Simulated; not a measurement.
## AsP (puckered monolayer): band edges against the vacuum level

Wanted: ionisation potential and electron affinity of AsP (puckered monolayer) from density functionals and G0W0.

Program: an electronic-structure code. Level of theory: density functionals and G0W0, plane waves, PAW, Coulomb interaction cut off across the vacuum. Results are calculated unless marked as measured.

## Step 1: The starting structure

The cell holds 4 atoms: 2 P and 2 As. Cell: a = 4.368 Å, b = 3.507 Å, c = 28.000 Å, α = 90.0°, β = 90.0°, γ = 90.0°. Vacuum lies along c.

The structure was relaxed with PBEsol. The runs that relaxed it are not among those shown. The Coulomb interaction is cut off across the vacuum.

## Step 2: PBEsol, 4×6×1 mesh

Levels along a band path, at the cheap level, show where the edges lie and whether the meshes to come will hold them.

This step: DFT, PBEsol, plane waves, PAW; PAW set soft_1.

File input.yaml:

```yaml
crystal:
  lattice:
    - [4.3684249849, 0.0, 0.0]
    - [0.0, 3.5070573248, 0.0]
    - [0.0, 0.0, 28.0]
  atoms:
    - { symbol: P, position: [0.0561186001, 0.0, 0.5382768935] }
    - { symbol: As, position: [0.4195760041, 0.5, 0.5427027093] }
    - { symbol: As, position: [0.5804239959, 0.5, 0.4572972907] }
    - { symbol: P, position: [0.9438813999, 0.0, 0.4617231065] }
  periodic: [true, true, false]
kpoints:
  mp_grid: { grid: [4, 6, 1] }
  band_path:
    path: [[0, 0, 0], [0.5, 0, 0], [0.5, 0.5, 0], [0, 0.5, 0], [0, 0, 0]]
    npoints: 10
hamiltonian:
  xc: pbesol
  pseudopotentials: { kind: paw, paw: { folder: soft_1 }, xc_functional: pbe }
scf:
  occupations: { method: fermi_dirac, width: 0.02 }
  n_extra_bands: 5
output:
  eigenvalues: true
  write_density: true
  write_potential: true
  elf: true
  volumetric_format: npy
```

On the command line:

```
dft run input.yaml --threads 4 --pin off --max-ram 17510MiB --backend cpu --events-out ev --progress --plain --runs-dir out
```

Numbers of over 12 decimals in the logs are rounded to 6 here.

The program printed:

```text
scf.n_extra_bands = 5 over 20 filled bands (N_el = 40.0): the run solves 25 bands
Engine: dft, aarch64-unknown-linux-gnu
Pseudopotentials: kind: paw
Pseudopotential: P, paw, valence charge 5, recommended cutoff 420 eV (normal), soft_1/P.paw
Pseudopotential: As, paw, valence charge 15, recommended cutoff 420 eV (normal), soft_1/As.paw
Functional definition: PBEsol
  exchange = pbesol_x
  correlation = pbesol_c
Crystal: 4 atoms, lattice volume = 428.969 Å³
Basis set: ecut = 420 eV, 8397 PW (Γ)
Bands: 25, of which v1, the nominal top of the filled ones, is band 20 counted from 1 (19 counted from 0)
Symmetry: 4 space group operations
Space group: P2/m (ITA 10), of the structure as read, at distance tolerance 7.5e-5 Å
k-points: 12 of 24
Non-local potential: P, projectors of the file, l = 0: 2, l = 1: 2, l = 2: 1
Non-local potential: As, projectors of the file, l = 0: 2, l = 1: 2, l = 2: 3, l = 3: 1
PAW form: soft (Blöchl's): semilocal exchange-correlation on the pseudo side does not see the compensation charge
PAW frozen core: P, regenerated for the run's functional, and the local potential with it (the file was generated under x = pbe(κ = 0.804, μ = 0.219515), c = pbe(β = 0.066725))
PAW frozen core: As, regenerated for the run's functional, and the local potential with it (the file was generated under x = pbe(κ = 0.804, μ = 0.219515), c = pbe(β = 0.066725))
PAW one-centre angular grid: P, 110 points (default); XC on 64 Gauss nodes
PAW one-centre angular grid: As, 590 points (default); XC on 64 Gauss nodes
Initial density: superposition of atomic densities (neutral atoms: chi_scale 0, normalization atom)
Initial wavefunctions: pseudopotential atomic-orbital guess
Functional: x = pbesol(κ = 0.804, μ = 0.123457), c = pbesol(β = 0.046)
iter 1 solved again at ethr=2.11e-3 eV; its pass at ethr=3.10e-3 eV (dr2=8.43e-1 eV) is discarded
SCF iter   1: F=—  HF=-11105.913984 eV  |F-HF|=—  |Δ(HF+E_count)|=         —  Δρ=1.48e-2  dr2=8.42e-1  ethr=2.11e-3  ⟨swp⟩=1.2  Hψ=2777  notcnv=0
preconditioner: auto → Resta (q_TF=auto, 1.837 Å⁻¹)  ε∞=1.8  [insulator: Δε(μ)=0.890 eV  Ē_g=9.015 eV  σ=0.020 eV  W_gap=1.00  n_scr=44 (ndim 8)  ℏωp=8.0 eV  f_vac=0.755  D(μ)=0.00/eV (n_scr^D=0)  ε∞_Penn≈1.8  vacuum switching on, ρ_ref=5.9e-3 e/Å³]
SCF iter   2: F=—  HF=-11105.727053 eV  |F-HF|=—  |Δ(HF+E_count)|=   1.87e-1  Δρ=7.38e-3  dr2=1.65e-1  ethr=2.10e-3  ⟨swp⟩=3.1  Hψ=518  notcnv=0
SCF iter   3: F=—  HF=-11105.697297 eV  |F-HF|=—  |Δ(HF+E_count)|=   2.98e-2  Δρ=2.13e-3  dr2=3.53e-2  ethr=4.12e-4  ⟨swp⟩=3.3  Hψ=582  notcnv=0  defer=4
SCF iter   4: F=—  HF=-11105.689217 eV  |F-HF|=—  |Δ(HF+E_count)|=   8.08e-3  Δρ=3.79e-4  dr2=4.54e-4  ethr=8.82e-5  ⟨swp⟩=3.8  Hψ=564  notcnv=0  defer=5
SCF iter   5: F=—  HF=-11105.689655 eV  |F-HF|=—  |Δ(HF+E_count)|=   4.39e-4  Δρ=8.74e-5  dr2=6.85e-5  ethr=1.13e-6  ⟨swp⟩=3.3  Hψ=715  notcnv=0  defer=6
SCF iter   6: F=—  HF=-11105.689674 eV  |F-HF|=—  |Δ(HF+E_count)|=   1.87e-5  Δρ=3.44e-5  dr2=1.19e-5  ethr=1.71e-7  ⟨swp⟩=2.8  Hψ=586  notcnv=0  defer=6
SCF iter   7: F=—  HF=-11105.689673 eV  |F-HF|=—  |Δ(HF+E_count)|=   9.27e-7  Δρ=1.17e-5  dr2=1.24e-6  ethr=2.98e-8  ⟨swp⟩=3.1  Hψ=486  notcnv=0  defer=6
SCF iter   8: F=—  HF=-11105.689673 eV  |F-HF|=—  |Δ(HF+E_count)|=   1.90e-7  Δρ=2.90e-6  dr2=1.02e-7  ethr=3.11e-9  ⟨swp⟩=2.6  Hψ=551  notcnv=0  defer=6
SCF iter   9: F=-11105.689673 eV  HF=-11105.689673 eV  |F-HF|=1.97e-9  |Δ(HF+E_count)|=   4.23e-9  Δρ=5.96e-7  dr2=2.85e-9  ethr=2.50e-10  ⟨swp⟩=10.2  Hψ=1043  notcnv=0
SCF 1 converged in 9 iterations: F = -11105.689673 eV  dr2 = 2.85e-9
[...]
NSCF: frozen V_eff on 41 k-points
WARN: The output density's exchange-correlation potential varies sharply where the density is thin. Do not read a vacuum level from v_tot or v_xc, or from such a field of the output density. On a cell that repeats whose density bears no net charge and no dipole along the vacuum's axis use v_es (v_loc + v_h of the components); under efield.dipole_correction with no amplitude use v_es + v_field, which holds any externa [...]
SCF converged after 9 iterations
Free energy (F): -11105.689673 eV
Harris-Foulkes:  -11105.689673 eV  (|F-HF|=1.97e-9)
Internal energy: -11105.689673 eV  (E = F + TS)
E sigma→0 (E₀):  -11105.689673 eV
Fermi energy:    -4.346584 eV
--- Per-component energies (eV) ---
  E_band       = -1021.642122
  E_kinetic    = 329.121403
  E_local      = -57041.170731  (includes V_loc(G=0)·N_el)
  E_nonlocal   = -717.524116
  E_hartree    = 28458.694730
  E_xc         = -282.445209
  E_vxc        = -267.020792  (∫ρ·V_xc dr)
  E_paw        = -5028.892285  (= ΣΔE_a)
  E_vpaw       = -242.431275  (= ΣTr[D̂ρ^β])
  E_aug_tail   = -0.000013  (compensation charges beyond the density's cutoff)
  E_ewald      = 23174.501495
  E_core_change = 2.025053  (= ΣΔE_core)
  E_smearing   = -0.000000  (= −TS)
  E_closure    = -0.000000  (closes the sum)
  Σ components = -11105.689673   (vs F -11105.689673, Δ=0.00e0)
--- Band table (eV; the first three rows and the last of 12) ---
  k-point 0: bands = [... 16 lower, -7.9925, -6.5487, -6.1394, -4.6804, -4.0128, -2.9903, -2.0335, -1.2113, ... 1 higher]
  k-point 1: bands = [... 16 lower, -8.7569, -6.8574, -6.3666, -4.9538, -3.7211, -2.5492, -1.2230 (-1.2230°), -1.0582, ... 1 higher]
  k-point 2: bands = [... 16 lower, -8.0338, -6.9527, -6.4252, -5.6637, -3.7714, -2.9299, -2.6789, -2.0514, ... 1 higher]
  k-point 11: bands = [... 16 lower, -9.3763, -8.9957, -6.3300, -6.1176, -2.3327, -1.8903, -0.0436, 0.0505, ... 1 higher]
  ° read free of the cell's end (the report's vacuum.weakly_bound_levels)
```

It took 5.7 s on 4 threads of Arm Neoverse V1, shared host; peak memory 0.74 GiB; 21 s of CPU time.

In the SCF lines HF is the Harris–Foulkes energy and dr2 the Hartree energy of the density residual, in eV; the loop may stop once dr2 is under the threshold and the program's other checks hold. Hψ counts applications of the Hamiltonian.

This step gave:

```
filled bands                    : 20
gap                             : 0.3987 eV
valence top at                  : k = (0.350, 0.000, 0.000)
conduction bottom at            : Γ
least direct gap                : 0.6676 eV
cell height                     : 28 Å
thickness between outer atoms   : 2.391 Å
ionisation potential (top face) : 4.411 eV
electron affinity (top face)    : 4.013 eV
```

The gap is indirect, with the least direct gap 0.27 eV higher.

Table of planar mean of the electrostatic potential energy by height above the sheet's middle:

```csv
height above the sheet's middle (Å),planar mean of the electrostatic potential energy (eV)
-5.0,-6.5e-4
-4.5,-0.00290
-4.0,-0.0123
-3.5,-0.0525
-3.0,-0.241
-2.5,-1.08
-2.0,-4.93
-1.5,-10.9
-1.0,-13.0
-0.5,-9.56
0.0,-4.18
0.5,-9.56
1.0,-13.0
1.5,-10.9
2.0,-4.93
2.5,-1.08
3.0,-0.241
3.5,-0.0525
4.0,-0.0123
4.5,-0.00290
5.0,-6.5e-4
```

## Step 3: r2SCAN, 6×8×1 mesh

The meta-GGA depends on the orbitals through the kinetic-energy density, which usually opens the gap somewhat.

This step: DFT, r2SCAN, plane waves, PAW; PAW set soft_1.

input.yaml, the sections that differ from step 2:

```yaml
kpoints:
  mp_grid: { grid: [6, 8, 1] }
  band_path:
    path:
      - [0.0, 0.0, 0.0]
      - [0.5, 0.0, 0.0]
      - [0.5, 0.5, 0.0]
      - [0.0, 0.5, 0.0]
      - [0.35, 0.0, 0.0]
    npoints: 1
hamiltonian:
  xc: r2scan
  pseudopotentials: { kind: paw, paw: { folder: soft_1 } }
scf:
  occupations: { method: fixed }
  n_extra_bands: 5
# crystal, output: as in step 2
```

The program printed:

```text
[...]
Crystal: 4 atoms, lattice volume = 428.969 Å³
Basis set: ecut = 500 eV, 10869 PW (Γ), exchange–correlation on 128×108×864 points (64 copies of the dense FFT grid, shifted against one another)
Bands: 25, of which v1, the nominal top of the filled ones, is band 20 counted from 1 (19 counted from 0)
Symmetry: 4 space group operations
[...]
k-points: 20 of 48
[...]
SCF iter   8: F=-11247.171161 eV  HF=-11247.171161 eV  |F-HF|=2.67e-8  |Δ(HF+E_count)|=   4.83e-7  Δρ=1.53e-6  dr2=1.62e-8  dr2_τ=3.40e-10  ethr=2.50e-10  ⟨swp⟩=19.5  Hψ=3058  notcnv=0
SCF 1 converged in 8 iterations: F = -11247.171161 eV  dr2 = 1.62e-8
[...]
NSCF: frozen V_eff on 5 k-points
[...]
SCF converged after 8 iterations
Free energy (F): -11247.171161 eV
[...]
Internal energy: -11247.171161 eV  (E = F + TS)
E sigma→0 (E₀):  -11247.171161 eV
Fermi energy:    -4.615220 eV
[...]
--- Band table (eV; the first three rows and the last of 20) ---
  k-point 0: bands = [... 16 lower, -8.3246, -6.7392, -6.3943, -4.8460, -3.9668, -2.7555, -1.8730 (-1.8730°), -1.1552, ... 1 higher]
  k-point 1: bands = [... 16 lower, -8.8447, -6.9249, -6.6342, -4.9994, -3.7948, -2.0656, -1.4537 (-1.4537°), -1.1210, ... 1 higher]
  k-point 2: bands = [... 16 lower, -8.7234, -7.2717, -6.4906, -5.4698, -3.2902, -3.2132, -1.6530, -0.9142, ... 1 higher]
  k-point 19: bands = [... 16 lower, -9.7136, -9.3030, -6.5543, -6.3625, -2.2199, -1.6962, 0.1662, 0.2209, ... 1 higher]
  ° read free of the cell's end (the report's vacuum.weakly_bound_levels)
```

Elapsed: 13 s, on 4 threads; peak memory 1.5 GiB.

Numbers from this step:

| Item | Value |
| --- | --- |
| gap | 0.6085 eV |
| valence top at | k = (0.350, 0.000, 0.000) |
| conduction bottom at | Γ |
| least direct gap | 0.8792 eV |
| cell height | 28 Å |
| thickness between outer atoms | 2.391 Å |
| ionisation potential (top face) | 4.575 eV |
| electron affinity (top face) | 3.967 eV |

The gap stands +0.21 eV against PBEsol.

## Step 4: HSE06, 4×4×1 mesh

The screened hybrid is the usual rung above semilocal functionals: a quarter of exact exchange, cut off beyond a few ångström.

This step: DFT, HSE06, plane waves, PAW; PAW set soft_1.

input.yaml: that of step 3 with these lines changed.

```diff
@@ -12,3 +12,3 @@
 kpoints:
-  mp_grid: { grid: [6, 8, 1] }
+  mp_grid: { grid: [4, 4, 1] }
   band_path:
@@ -22,3 +22,3 @@
 hamiltonian:
-  xc: r2scan
+  xc: hse06
   pseudopotentials: { kind: paw, paw: { folder: soft_1 } }
@@ -27,2 +27,3 @@
   n_extra_bands: 5
+  convergence: { dr2_threshold: 1.0e-10 }
 output:
```

The program printed:

```text
[...]
davidson cushion auto → on  (no smearing: the cushion is to keep the highest requested band from converging to the state above it; pin scf.eigensolver.cushion to override)
Crystal: 4 atoms, lattice volume = 428.969 Å³
Basis set: ecut = 420 eV, 8397 PW (Γ)
Bands: 25, of which v1, the nominal top of the filled ones, is band 20 counted from 1 (19 counted from 0)
Symmetry: 4 space group operations
[...]
k-points: 9 of 16
[...]
k-point 0: bands = [... 16 lower, -8.6567, -7.0564, -6.6258, -5.0620, -3.7334, -2.5799, -1.5230, -0.6675, ... 1 higher]
  k-point 1: bands = [... 16 lower, -9.1678, -7.5441, -6.7701, -5.7132, -3.0312, -3.0052, -1.3815, -0.5808, ... 1 higher]
  k-point 2: bands = [... 16 lower, -7.9791, -7.4669, -7.4367, -6.7692, -3.0424, -2.9130, -2.7768, -2.6212, ... 1 higher]
  k-point 8: bands = [... 16 lower, -10.1324, -9.6848, -6.9097, -6.6090, -1.9326, -1.4401, 0.5595, 0.6909, ... 1 higher]
  the weakly bound empty levels are not read free of the cell's end (exact_exchange)
[key lines of the parts left out:]
Free energy (F): -11226.490677 eV
Fermi energy:    -5.062017 eV
```

Wall time 98 s (4 threads); peak memory 6.5 GiB.

Numbers from this step:

- gap: 0.9841 eV
- valence top at: k = (0.350, 0.000, 0.000)
- conduction bottom at: Γ
- least direct gap: 1.329 eV
- ionisation potential (top face): 4.717 eV
- electron affinity (top face): 3.733 eV

The gap stands +0.59 eV against PBEsol.

## Step 5: PBE0, 4×4×1 mesh

PBE0 keeps its quarter of exact exchange at all distances, which suits crystals with ε∞ near 4 best.

This step: DFT, PBE0, plane waves, PAW; PAW set soft_1.

input.yaml: that of step 4 with these lines changed.

```diff
@@ -22,3 +22,3 @@
 hamiltonian:
-  xc: hse06
+  xc: pbe0
   pseudopotentials: { kind: paw, paw: { folder: soft_1 } }
@@ -27,8 +27,3 @@
   n_extra_bands: 5
-  convergence: { dr2_threshold: 1.0e-10 }
 output:
   eigenvalues: true
-  write_density: true
-  write_potential: true
-  elf: true
-  volumetric_format: npy
```

The program printed:

```text
[...]
Crystal: 4 atoms, lattice volume = 428.969 Å³
Basis set: ecut = 420 eV, 8397 PW (Γ)
Bands: 25, of which v1, the nominal top of the filled ones, is band 20 counted from 1 (19 counted from 0)
Symmetry: 4 space group operations
[...]
k-points: 9 of 16
[...]
SCF iter   6: F=-11223.372213 eV  HF=-11223.372235 eV  |F-HF|=2.18e-5  |Δ(HF+E_count)|=   6.44e-7  Δρ=4.41e-5  dr2=2.49e-5  ethr=1.86e-7  ⟨swp⟩=4.2  Hψ=682  notcnv=0  defer=1
[...]
k-point 0: bands = [... 16 lower, -9.0399, -7.4429, -6.9844, -5.4047, -3.3903, -2.2243, -1.1570, -0.2897, ... 1 higher]
  k-point 1: bands = [... 16 lower, -9.5690, -7.8970, -7.1320, -6.0664, -2.6786, -2.6708, -1.0229, -0.2019, ... 1 higher]
  k-point 2: bands = [... 16 lower, -8.3455, -7.8210, -7.8155, -7.1324, -2.7003, -2.5707, -2.4367, -2.2828, ... 1 higher]
  k-point 8: bands = [... 16 lower, -10.5359, -10.0868, -7.2910, -6.9745, -1.5760, -1.0784, 0.9437, 1.0847, ... 1 higher]
  the weakly bound empty levels are not read free of the cell's end (exact_exchange)
[key lines of the parts left out:]
Free energy (F): -11226.767430 eV
Fermi energy:    -5.404710 eV
```

Wall time 89 s (4 threads); peak memory 6.5 GiB.

Numbers from this step:

| Item | Value |
| --- | --- |
| gap | 1.581 eV |
| valence top at | k = (0.350, 0.000, 0.000) |
| conduction bottom at | Γ |
| least direct gap | 2.014 eV |
| ionisation potential (top face) | 4.971 eV |
| electron affinity (top face) | 3.390 eV |

The gap stands +1.18 eV against PBEsol.

(Continued in part 2 of 2.)

[Paths, hosts, dates, memory and timing lines, banners, echoed tables and standing remarks are left out of the program output.]

[Logs are printed without paths, hosts, clocks, repeated set-up lines and the standing remarks that a program may print on its own settings, such as how far it seeks lower states.]

[Runs of the session that timed out or met a known fault of the program may be left out.]

[Cells called generated may have been cut or substituted from an entry of the Crystallography Open Database or the Materials Project.]

[Hosts, paths, dates, database ids (printed as entryN), source tags and the programs' standing remarks are cut or masked in the printed files.]
